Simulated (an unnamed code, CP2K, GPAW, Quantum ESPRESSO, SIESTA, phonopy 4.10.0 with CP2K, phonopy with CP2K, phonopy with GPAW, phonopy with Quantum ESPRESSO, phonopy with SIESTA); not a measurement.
# KSrBr3 (Pm-3m): zone-centre modes from displaced atoms, part 2 of 2

Is this structure of KSrBr3 (Pm-3m) stable at the zone centre, and do the programs agree?

Quantum ESPRESSO 7.5; DFT PBEsol, scalar-relativistic, plane waves, PseudoDojo norm-conserving pseudopotentials (first level; the others are named where they enter).

So far, highest optical zone-centre mode (no LO-TO term) (cm⁻¹): step 5 (force constants by phonopy, Quantum ESPRESSO PBEsol (own cell)) 180; step 7 (force constants by phonopy, SIESTA PBEsol SZP) 238; step 10 (force constants by phonopy, GPAW LDA dzp) 184.

The structure was built from a prototype and need not be the compound's stable phase.

### 12. Displaced cells, CP2K GFN1-xTB

Extended tight binding keeps a minimal basis and fitted matrix elements, to save cost against DFT; its parameters were fitted to molecules.

This step: GFN1-xTB tight binding, periodic (CP2K 2026.2).

forces.py

```python
import os
import numpy as np
from ase.io import read, write
from ase.calculators.cp2k import CP2K
from glob import glob

INP = '''&FORCE_EVAL
 &DFT
  &QS
   METHOD xTB
   EPS_DEFAULT 1E-12
   &XTB
    GFN_TYPE 1
    DO_EWALD T
    CHECK_ATOMIC_CHARGES F
   &END
  &END
  &POISSON
   &EWALD
    EWALD_TYPE SPME
    ALPHA 1.0
    GMAX 75
   &END
  &END
  &KPOINTS
   SCHEME MONKHORST-PACK 4 4 4
   GAMMA_CENTERED T
  &END
  &SCF
   EPS_SCF 1E-6
   SCF_GUESS ATOMIC
   ADDED_MOS 10
   &DIAGONALIZATION
   &END
   &MIXING
    METHOD BROYDEN_MIXING
    ALPHA 0.2
    NBUFFER 10
   &END
   &SMEAR
    METHOD FERMI_DIRAC
    ELECTRONIC_TEMPERATURE 300
   &END
  &END
 &END
&END'''

def calculator(label):
    return CP2K(command='mpirun -n 4 cp2k.psmp -s', label=label, xc=None, basis_set=None, basis_set_file=None, potential_file=None,
                pseudo_potential=None, cutoff=None, max_scf=200, poisson_solver=None, stress_tensor=False, print_level='MEDIUM', inp=INP)

forces = []
for name in sorted(glob('POSCAR-*')):
    atoms = read(name, format='vasp')
    atoms.calc = calculator(name.replace('POSCAR', 'disp'))
    forces.append(atoms.get_forces())
    print(name, 'energy', round(atoms.get_potential_energy(), 6), 'eV  largest force', round(float(abs(forces[-1]).max()), 5), 'eV/A', flush=True)
    atoms.calc.close()
np.save('forces.npy', np.array(forces))
```

POSCAR

```
K  Sr Br
 1.0000000000000000
     5.8737411999999978    0.0000000000000000    0.0000000000000000
     0.0000000000000000    5.8737411999999978    0.0000000000000000
     0.0000000000000000    0.0000000000000000    5.8737411999999978
 K   Sr  Br 
   1   1   3
Direct
  0.0000000000000000  0.0000000000000000  0.0000000000000000
  0.5000000000000000  0.5000000000000000  0.5000000000000000
  0.5000000000000000  0.5000000000000000  0.0000000000000000
  0.5000000000000000  0.0000000000000000  0.5000000000000000
  0.0000000000000000  0.5000000000000000  0.5000000000000000
```

displace.py

```python
import phonopy
from phonopy.interface.calculator import read_crystal_structure, write_supercells_with_displacements

cell, info = read_crystal_structure('POSCAR', interface_mode='vasp')
ph = phonopy.Phonopy(cell, supercell_matrix=[1, 1, 1], primitive_matrix='P')
ph.generate_displacements(distance=0.03)
write_supercells_with_displacements('vasp', ph.supercell, ph.supercells_with_displacements)
ph.save('phonopy_disp.yaml')
print(len(ph.supercells_with_displacements), 'displaced supercells of', len(ph.supercell), 'atoms')
```

Started as:

```bash
python displace.py
python forces.py
```

Worked out from the results:

```
net force left over, by displaced cell : 0, 0, 0 eV/Å
```

The largest force components lie between 0.12 and 0.49 eV/Å.

### 13. From forces to phonons, CP2K GFN1-xTB

phonons.py

```python
import numpy as np
import phonopy

ph = phonopy.load('phonopy_disp.yaml', produce_fc=False, is_nac=False)
f = np.load('forces.npy')
ph.forces = f - f.mean(axis=1, keepdims=True)
ph.produce_force_constants()
ph.symmetrize_force_constants()
ph.run_qpoints([[0, 0, 0]])
print('THz', np.round(ph.qpoints.frequencies[0], 3))
ph.set_irreps([0, 0, 0], degeneracy_tolerance=0.05)
ph.show_irreps()
```

Started as:

```bash
python phonons.py
```

Numbers from this step:

* highest optical zone-centre mode (no LO-TO term): 356.9 cm⁻¹
* lowest optical zone-centre mode: -20.09 cm⁻¹

No LO-TO term; unit eigenvectors of the mass-weighted matrix. The modes at Γ (shares of kinetic energy by element, %) (negative means imaginary):

| mode | frequency (cm⁻¹) | K % | Sr % | Br % |
| --- | --- | --- | --- | --- |
| 1 | -20.1 | 0 | 0 | 100 |
| 2 | -20.1 | 0 | 0 | 100 |
| 3 | -20.1 | 0 | 0 | 100 |
| 4 | -18.8 | 13 | 26 | 61 |
| 5 | -18.8 | 13 | 26 | 61 |
| 6 | -18.8 | 13 | 26 | 61 |
| 7 | 0.0 | 11 | 24 | 65 |
| 8 | 0.0 | 11 | 24 | 65 |
| 9 | 0.0 | 11 | 24 | 65 |
| 10 | 163.9 | 13 | 13 | 73 |
| 11 | 163.9 | 13 | 13 | 73 |
| 12 | 163.9 | 13 | 13 | 73 |
| 13 | 356.9 | 63 | 37 | 1 |
| 14 | 356.9 | 63 | 37 | 1 |
| 15 | 356.9 | 63 | 37 | 1 |

Displacements in mode 1 (-20.1 cm⁻¹), the largest set to 1:
```
K1   0.00  0.00  0.00
Sr2  0.00  0.00  0.00
Br3 -0.05  0.00  0.00
Br4  0.05  0.00 -1.00
Br5  0.00  0.00  1.00
```

Displacements in mode 14 (356.9 cm⁻¹), the largest set to 1:
```
K1   0.00  0.04  1.00
Sr2  0.00 -0.02 -0.51
Br3  0.00  0.00  0.07
Br4  0.00  0.00  0.00
Br5  0.00  0.00  0.00
```

The highest optical mode goes from 180 cm⁻¹ in the first level to 357 cm⁻¹ in the same cell, which was relaxed with PBEsol and not with GFN1-xTB.

### 14. Side by side: Quantum ESPRESSO PBEsol PseudoDojo 66 (own cell) and CP2K GFN1-xTB

Modes are paired by rank here, not by symmetry.

Worked out from the results:

```yaml
root_mean_square_difference: 105.8 cm⁻¹
largest_difference: 176.6 cm⁻¹
```

Mode numbers are those of the first run; the acoustic modes at Γ are left out. Frequencies side by side, by row:

| q (reciprocal lattice) | mode | Quantum ESPRESSO PBEsol PseudoDojo 66 (own cell) (cm⁻¹) | CP2K GFN1-xTB (cm⁻¹) |
| --- | --- | --- | --- |
| 0 0 0 | 1 | -55.59 | -20.09 |
| 0 0 0 | 2 | -55.59 | -20.09 |
| 0 0 0 | 3 | -55.59 | -20.09 |
| 0 0 0 | 4 | -20.91 | -18.76 |
| 0 0 0 | 5 | -20.91 | -18.76 |
| 0 0 0 | 6 | -20.91 | -18.76 |
| 0 0 0 | 10 | 52.97 | 163.9 |
| 0 0 0 | 11 | 52.97 | 163.9 |
| 0 0 0 | 12 | 52.97 | 163.9 |
| 0 0 0 | 13 | 180.3 | 356.9 |
| 0 0 0 | 14 | 180.3 | 356.9 |
| 0 0 0 | 15 | 180.3 | 356.9 |

The largest difference on the solved modes is 176.6 cm⁻¹, 98 % of the first level's highest frequency, between 180 and 357 cm⁻¹ as paired by rank.

### 15. All levels side by side

Results are set side by side.

Optical modes at the zone centre, no LO-TO term. Levels:

| level | volume (Å³/atom) | highest (cm⁻¹) | median (cm⁻¹) | lowest optical (cm⁻¹) | imaginary modes |
| --- | --- | --- | --- | --- | --- |
| Quantum ESPRESSO PBEsol PseudoDojo 66 (own cell) | 40.53 | 180.3 | 16 | -55.6 | 6 |
| SIESTA PBEsol SZP | 40.53 | 238.4 | 0.6 | -58 | 6 |
| GPAW LDA dzp | 40.53 | 184.3 | 26.3 | -29.8 | 3 |
| CP2K GFN1-xTB | 40.53 | 356.9 | 72.6 | -20.1 | 6 |

The highest mode spans 180.3 to 356.9 cm⁻¹ over the rows.

### 16. Results

| Item | Value |
| --- | --- |
| space group after relaxation | Pm-3m |
| highest and lowest optical mode, Quantum ESPRESSO PBEsol PseudoDojo 66 (own cell) | 180 and -56 cm⁻¹ |
| highest and lowest optical mode, SIESTA PBEsol SZP | 238 and -58 cm⁻¹ |
| highest and lowest optical mode, GPAW LDA dzp | 184 and -30 cm⁻¹ |
| highest and lowest optical mode, CP2K GFN1-xTB | 357 and -20 cm⁻¹ |
| highest optical zone-centre mode (no LO-TO term) (first level) | 180.3 cm⁻¹ |

What this shows: With Quantum ESPRESSO PBEsol the optical modes of KSrBr3 at the zone centre run from 56i to 180 cm⁻¹, so the structure is a saddle point at this level. Without the LO-TO term the highest polar mode is the transverse one. In the first level's cell, GPAW LDA dzp misses Quantum ESPRESSO PBEsol PseudoDojo 66 by 11 %, and CP2K GFN1-xTB, the farthest, misses it by 59 % of its highest frequency (root mean square). Of the further levels SIESTA PBEsol SZP and GPAW LDA dzp stand closest, 22 % apart by the same measure. Imaginary modes count as negative numbers here; near zero a small change of the force constants moves a frequency far, so these shares overstate differences in soft modes and another measure could rank the levels otherwise. The forces of GPAW LDA dzp don't sum to zero, a ripple of the grid, which takes part in the differences above. Where modes are paired by rank, a crossing of modes can hide larger changes than these shares show. Every level has imaginary modes at the zone centre, so this structure is a saddle point. No LO-TO term was added to the displaced-cell results, so polar modes near Γ lack their splitting. Fitted and semiempirical models are trusted only near the systems that they were fitted to. These are harmonic frequencies at zero temperature: anharmonic shifts and linewidths and thermal expansion are left out. The unnamed code's run uses PAW files made for PBE under another functional. The structure is a hypothetical one, built on a prototype.

[Host names and launcher messages were left out of these logs when they were recorded.]

[Logs are printed without paths, hosts, clocks, repeated set-up lines and the standing remarks that a program may print on its own settings, such as how far it seeks lower states.]

[Hosts, paths, dates, database ids (printed as entryN), source tags and the programs' standing remarks are cut or masked in the printed files.]
